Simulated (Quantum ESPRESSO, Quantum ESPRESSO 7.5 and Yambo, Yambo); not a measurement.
# Te2Mo (2H monolayer): Bethe-Salpeter spectra with Yambo

How far does the k mesh set the exciton binding of Te2Mo (2H monolayer)?

Calculated with Quantum ESPRESSO 7.5 and Yambo 5.3.0; PBE and many-body steps on it, plane waves.

## (1) The structure

The cell holds 3 atoms: 1 Mo and 2 Te. Its edges and angles: a = 3.560 Å, b = 3.560 Å, c = 17.000 Å, α = 90.0°, β = 90.0°, γ = 120.0°. Vacuum lies along c.

As a file:

```cif
data_structure
_symmetry_space_group_name_H-M 'P 1'
_symmetry_Int_Tables_number 1
_cell_length_a 3.5604
_cell_length_b 3.5604
_cell_length_c 17.0000
_cell_angle_alpha 90.000
_cell_angle_beta 90.000
_cell_angle_gamma 120.000
_cell_volume 186.63
loop_
_atom_site_label
_atom_site_type_symbol
_atom_site_fract_x
_atom_site_fract_y
_atom_site_fract_z
_atom_site_occupancy
Mo1 Mo 0.33333 0.66667 0.50000 1
Te2 Te 0.66667 0.33333 0.60649 1
Te3 Te 0.66667 0.33333 0.39351 1
```

The structure was relaxed with PBE. The runs that relaxed it are not among those shown. Spin-orbit coupling is left out unless a step names it.

## (2) Empty states on the mesh, 6×6×1 mesh, 158 bands

This step: Quantum ESPRESSO 7.5; DFT, PBE, plane waves, norm-conserving pseudopotentials.

The sums over transitions need many empty states on a uniform mesh; this step solves for them.

File pw.in:

```
&control
  calculation = 'nscf'
  prefix = 'x'
  outdir = 'o'
  pseudo_dir = 'pseudo'
/
&system
  ibrav = 0
  nat = 3
  ntyp = 2
  ecutwfc = 88.0
  nbnd = 158
  force_symmorphic = .true.
/
&electrons
  conv_thr = 1e-9
  electron_maxstep = 80
  diago_full_acc = .true.
  diago_thr_init = 5e-6
/
ATOMIC_SPECIES
  Mo 95.95 Mo.upf
  Te 127.6 Te.upf
CELL_PARAMETERS angstrom
  3.5604216500 0.0000000000 0.0000000000
  -1.7802108250 3.0834155970 0.0000000000
  0.0000000000 0.0000000000 17.0000000000
ATOMIC_POSITIONS crystal
  Mo 0.3333333333 0.6666666667 0.5000000000
  Te 0.6666666667 0.3333333333 0.6064934710
  Te 0.6666666667 0.3333333333 0.3935065290
K_POINTS automatic
  6 6 1 0 0 0
```

The run is started by

```bash
$ OMP_NUM_THREADS=1 mpirun -n 16 pw.x -nk 4 -in pw.in > pw.out
```

The log of the run:

```text
Program PWSCF v.7.5 starts

     This program is part of the open-source Quantum ESPRESSO suite
     for quantum simulation of materials; please cite
         "P. Giannozzi et al., J. Phys.:Condens. Matter 21 395502 (2009);
         "P. Giannozzi et al., J. Phys.:Condens. Matter 29 465901 (2017);
         "P. Giannozzi et al., J. Chem. Phys. 152 154105 (2020);
     in publications or presentations arising from this work. More details at

     Atomic positions and unit cell read from directory:
     o/x.save/

     Message from routine setup:
[...]
22.8117  22.8600  23.1516  23.3295  23.8069  24.4391  24.6463  24.9279
     [... 8 further rows ...]
    41.6845  41.8540  42.2030  42.3563  42.5376  42.9120  42.9138  42.9461
    43.0679  43.5327  44.0115  44.0604  44.3319  44.5426

          k = 0.0000-0.5774 0.0000 ( 17560 PWs)   bands (ev):

     [... further k-points ...]

     highest occupied, lowest unoccupied level (ev):     2.6091    3.6787

     XML data file, pseudopotentials, collected wavefunctions

=------------------------------------------------------------------------------=
   JOB DONE.
=------------------------------------------------------------------------------=
```

Wall time 21 s (16 MPI ranks of Arm Neoverse V2, shared host); peak memory 1.9 GiB.

Numbers from this step:

| Quantity | Value |
| --- | --- |
| gap | 1.070 eV |
| k of the valence top | 0.3333, 0.3333, 0 |
| k of the conduction bottom | 0.3333, 0.3333, 0 |
| least direct gap | 1.070 eV |
| k points computed | 7 |
| lowest point of the top converged band, above the valence top | 41.38 eV |

On this mesh the gap is 1.070 eV.

The density comes from a self-consistent run that is not shown.

## (3) Conversion and set-up

This step: Yambo 5.3.0; conversion and set-up on PBE, plane waves, norm-conserving pseudopotentials.

The states are converted to the many-body program's format and the q mesh is built.

The run is started by

```bash
$ (cd o/x.save; p2y > p2y.log; mv SAVE ../..); yambo > setup.log
```

The log of the run:

```text
 Yambo, version 5.3.0

 [02] CORE Variables Setup
 =========================

  [02.01] Unit cells
  ==================

  Cell kind             :  HCP
  Atoms in the cell     :  Mo  Te
  number of Mo atoms    :  1
  number of Te atoms    :  2

  List of atomic masses
  Mass of Mo    :  95.95000
  Mass of Te    :  127.6000

  List of atomic coordinates    : [cc]
  Mo1       : -0.33641E-09   3.8845       16.063      order 1
  Te1       :   3.36411   1.94227  19.48381  order 2
  Te2       :   3.36411   1.94227  12.64153  order 3

[...]
BZ  Q-points                                      :   36

 K/Q-points units:
 rlu = crystal or reduced units; cc = cartesian coordinates; iku = interal k-units

 Q [1]          [rlu]:  0.000000  0.000000  0.000000
 Q [2]          [rlu]: -0.34154E-17  0.16667       0.0000
 Q [3]          [rlu]: -0.68308E-17  0.33333       0.0000
 Q [4]          [rlu]:  0.10246E-16 -0.50000       0.0000
 Q [5]          [rlu]:  0.166667  0.166667  0.000000
 Q [6]          [rlu]:  0.166667  0.333333  0.000000
 Q [7]          [rlu]:  0.333333  0.333333  0.000000

  [03.01] X indexes
  =================

   [03.01.01] Sigma indexes
   ========================

 [06] Game Over & Game summary
```

## (4) Screening and self-energy, 6×6×1 mesh, 158 bands, screening to 129.3 eV

Now the one-shot GW correction: screening in the RPA, then the self-energy of the levels asked for.

This step: G0W0 on PBE, plane waves, norm-conserving pseudopotentials.

File gw1.in:

```
HF_and_locXC
gw0
dyson
ppa
em1d
rim_cut
rim_w
RandQpts= 3000000
RandGvec= 100 RL
CUTGeo= "slab z"
RandGvecW= 9 RL
EXXRLvcs= 88 Ry
VXCRLvcs= 352 Ry
Chimod= "HARTREE"
% BndsRnXp
 1 | 158 |
%
NGsBlkXp= 9.5 Ry
% LongDrXp
 1 | 1 | 0 |
%
% GbndRnge
 1 | 158 |
%
DysSolver= "n"
ExtendOut
PPAPntXp= 27.21138 eV
% QPkrange
 7 | 7 | 30 | 33 |
 1 | 1 | 30 | 33 |
%
```

The run is started by

```bash
$ OMP_NUM_THREADS=2 mpirun -n 8 yambo -F gw1.in -J gw1 -C gw1 > gw1.log
```

The log of the run:

```text
 Yambo, version 5.3.0

 [02] CORE Variables Setup
 =========================

  [... cell, symmetries and grids as in the set-up ...]

  [02.05] Energies & Occupations
  ==============================

  [X] === General ===
  [X] Electronic Temperature                        :  0.000000  0.000000 [eV K]
  [X] Bosonic    Temperature                        :  0.000000  0.000000 [eV K]
  [X] Finite Temperature mode                       : no
  [X] El. density                                   :  0.33221E+24 [cm-3]
[...]
QP @ state[ 1 ] b range                          :   30   33
  QP @ state[ 2 ] K range                          :   7   7
  QP @ state[ 2 ] b range                          :   30   33
  GF energies kind                                 : Perdew, Burke & Ernzerhof(X)+Perdew, Burke & Ernzerhof(C)
  GF WF`s kind                                     : Perdew, Burke & Ernzerhof(X)+Perdew, Burke & Ernzerhof(C)
  Xs energies kind                                 : Perdew, Burke & Ernzerhof(X)+Perdew, Burke & Ernzerhof(C)
  Xs WF`s kind                                     : Perdew, Burke & Ernzerhof(X)+Perdew, Burke & Ernzerhof(C)

 [14] Game Over & Game summary
```

Numbers from this step:

```
G0W0 gap on the points computed              : 1.726 eV
starting gap on the mesh                     : 1.070 eV
k of the valence top                         : 0.3333, 0.3333, 0
k of the conduction bottom                   : 0.3333, 0.3333, 0
least direct G0W0 gap on the computed points : 1.726 eV
```

The gap on the mesh goes from 1.07 eV to 1.73 eV, a correction of +0.66 eV.

The gap opens by 0.656 eV; the next steps shift the empty bands rigidly by 0.656 eV. The exciton steps add spin-orbit coupling, which this shift does not hold.

## (5) Empty states on the mesh, 6×6×1 mesh, 106 bands

This step: Quantum ESPRESSO 7.5; DFT, PBE with spin-orbit coupling, plane waves, norm-conserving pseudopotentials.

pw.in, as its differences from that of step 2:

```diff
@@ -11,4 +11,6 @@
   ecutwfc = 88.0
-  nbnd = 158
+  nbnd = 106
   force_symmorphic = .true.
+  noncolin = .true.
+  lspinorb = .true.
 /
```

The run is started by

```bash
$ OMP_NUM_THREADS=1 mpirun -n 16 pw.x -nk 4 -in pw.in > pw.out
```

The log of the run:

```text
[banner, memory and clock lines left out]
Program PWSCF v.7.5 starts

     Atomic positions and unit cell read from directory:
     o/x.save/

     Message from routine setup:
     using ibrav=0 with symmetry is DISCOURAGED, use correct ibrav instead

     bravais-lattice index     =            0
     lattice parameter (alat)  =       6.7282  a.u.
     unit-cell volume          =    1259.4445 (a.u.)^3
     number of atoms/cell      =            3
     number of atomic types    =            2
     number of electrons       =        62.00
[...]
17.3371  17.3373

          k = 0.0000 0.3849 0.0000 ( 17548 PWs)   bands (ev):

  -156.3879-156.3879-156.3879-156.3879-113.2044-113.2044-113.2043-113.2043
  -103.5199-103.5199-103.5199-103.5199-103.4730-103.4730-103.4730-103.4730
[...]
12.7857  12.7857  13.5581  13.5581  14.3454  14.3454  14.5311  14.5311
    14.9134  14.9134  15.6899  15.6899  16.1563  16.1563  16.1956  16.1956
    16.3284  16.3285

          k = 0.0000-0.5774 0.0000 ( 17560 PWs)   bands (ev):

     [... further k-points ...]

     highest occupied, lowest unoccupied level (ev):     2.7424    3.6784

     XML data file, pseudopotentials, collected wavefunctions
```

It took 17 s on 16 MPI ranks; peak memory 2.3 GiB; 4.5 min of CPU time.

This step gave:

```
gap                                                           : 0.9360 eV
k of the valence top                                          : 0.3333, 0.3333, 0
k of the conduction bottom                                    : 0.3333, 0.3333, 0
least direct gap                                              : 0.9360 eV
k points computed                                             : 7
lowest point of the top converged band, above the valence top : 12.40 eV
```

On this mesh the gap is 0.936 eV.

The density comes from a self-consistent run that is not shown, made with spin-orbit coupling and fully relativistic files.

## (6) Conversion and set-up

This step: Yambo 5.3.0; conversion and set-up on PBE with spin-orbit coupling, plane waves, norm-conserving pseudopotentials.

The run is started by

```bash
$ (cd o/x.save; p2y > p2y.log; mv SAVE ../..); yambo > setup.log
```

The log of the run:

```text
 Yambo, version 5.3.0

 [02] CORE Variables Setup
 =========================

  [02.01] Unit cells
  ==================

  Cell kind             :  HCP
  Atoms in the cell     :  Mo  Te
  number of Mo atoms    :  1
  number of Te atoms    :  2

  List of atomic masses
  Mass of Mo    :  95.95000
  Mass of Te    :  127.6000

  List of atomic coordinates    : [cc]
  Mo1       : -0.33641E-09   3.8845       16.063      order 1
  Te1       :   3.36411   1.94227  19.48381  order 2
  Te2       :   3.36411   1.94227  12.64153  order 3

[...]
BZ  Q-points                                      :   36

 K/Q-points units:
 rlu = crystal or reduced units; cc = cartesian coordinates; iku = interal k-units

 Q [1]          [rlu]:  0.000000  0.000000  0.000000
 Q [2]          [rlu]: -0.34154E-17  0.16667       0.0000
 Q [3]          [rlu]: -0.68308E-17  0.33333       0.0000
 Q [4]          [rlu]:  0.10246E-16 -0.50000       0.0000
 Q [5]          [rlu]:  0.166667  0.166667  0.000000
 Q [6]          [rlu]:  0.166667  0.333333  0.000000
 Q [7]          [rlu]:  0.333333  0.333333  0.000000

  [03.01] X indexes
  =================

   [03.01.01] Sigma indexes
   ========================

 [06] Game Over & Game summary
```

[end of part 1 of 4]

[Paths, hosts, dates, memory and timing lines, banners, echoed tables and standing remarks are left out of the program output.]

[Logs are printed without paths, hosts, clocks, repeated set-up lines and the standing remarks that a program may print on its own settings, such as how far it seeks lower states.]

[Runs of the session that timed out or met a known fault of the program may be left out.]

[Hosts, paths, dates, database ids (printed as entryN), source tags and the programs' standing remarks are cut or masked in the printed files.]
